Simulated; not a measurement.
## 2H-MoOS bilayer, AA: dipole of the cell against applied field, fitted and tested on a withheld row

System: 2H-MoOS bilayer, AA, 2 S, 2 Mo and 2 O in the cell. Cell as run: a = 2.981, b = 2.981, c = 26.751 Å, angles 90.0, 90.0, 120.0°, 6 atoms. From the study “2H-MoOS bilayer (AA) in a perpendicular field”.

Method: plane-wave DFT, PBE-D3(BJ), built-in PAW; response to a field along the normal, atoms held. The program's warnings: xc potential rough in thin density. There is no gap over 0.03 eV, with or without the field. The main runs have no spin polarisation; a magnetic state could lie lower and would change these results. The field series itself is without spin-orbit coupling.

Results; the value marked ? is withheld:

```csv
applied field (V/Å),dipole of the cell (e·Å)
-0.2,-0.2125
-0.1,-0.1698
0,-0.1269
0.1,-0.0837
0.2,-0.0404
0.35,?
```

Choose a law, fit it, and give the withheld dipole of the cell (applied field = 0.35 V/Å).

**Law.** In a weak field the induced dipole is proportional to the field, so the points should lie on a straight line whose intercept is the permanent dipole. In symbols, p = c0 + c1 F, with dipole of the cell in e·Å.

**Fit.** Least squares on 5 rows: the means are -5.5511e-18 for F and -0.12666 for the value; the sums about the means are Sxx = 0.1 and Sxy = 0.04303. So c1 = Sxy/Sxx = 0.4303 and c0 = -0.12666 − c1 × (-5.5511e-18) = -0.12666.

```csv
applied field (V/Å),computed,fit,computed − fit
-0.2,-0.2125,-0.21272,0.00022
-0.1,-0.1698,-0.16969,-0.00011
0,-0.1269,-0.12666,-0.00024
0.1,-0.0837,-0.08363,-0.00007
0.2,-0.0404,-0.04060,0.00020
```

The slope, 0.43 e Å²/V, is the response of the cell; times 14.40 eV Å it is a polarisability volume α of 6.2 Å³. Over the cell's area of 7.694 Å², 4πα/A = 10.1 Å, which in a slab model is d (1 − 1/ε).

**Prediction.** At applied field = 0.35 V/Å the law predicts 0.02394 e·Å. The computed value is 0.0248 e·Å, 0.00086 above the prediction. The row lies beyond the fitted rows, so this is an extrapolation. The miss is 4.7 times the rms residual of the fit, 0.00018.

Wall times in the study that this comes from, which may hold more runs than are used here (PBE-D3(BJ), MoSO, 6 atoms, k-mesh 18×18×1, cutoff 420 eV), all on 4 threads of AMD EPYC 9R45 (Zen 5), shared host:

| run | runs | wall time |
| --- | --- | --- |
| SCF, bands and DOS | 2 | 10 s each |
| SCF and bands | 4 | 4.5 s each |

[Logs are printed without paths, hosts, clocks, repeated set-up lines and the standing remarks that a program may print on its own settings, such as how far it seeks lower states.]

[Hosts, paths, dates, database ids (printed as entryN), source tags and the programs' standing remarks are cut or masked in the printed files.]

[Maps of the electrostatic potential energy from the program leave out the sawtooth potential of an applied field or a dipole correction, so their vacuum need not be flat; planar profiles and work functions include it.]
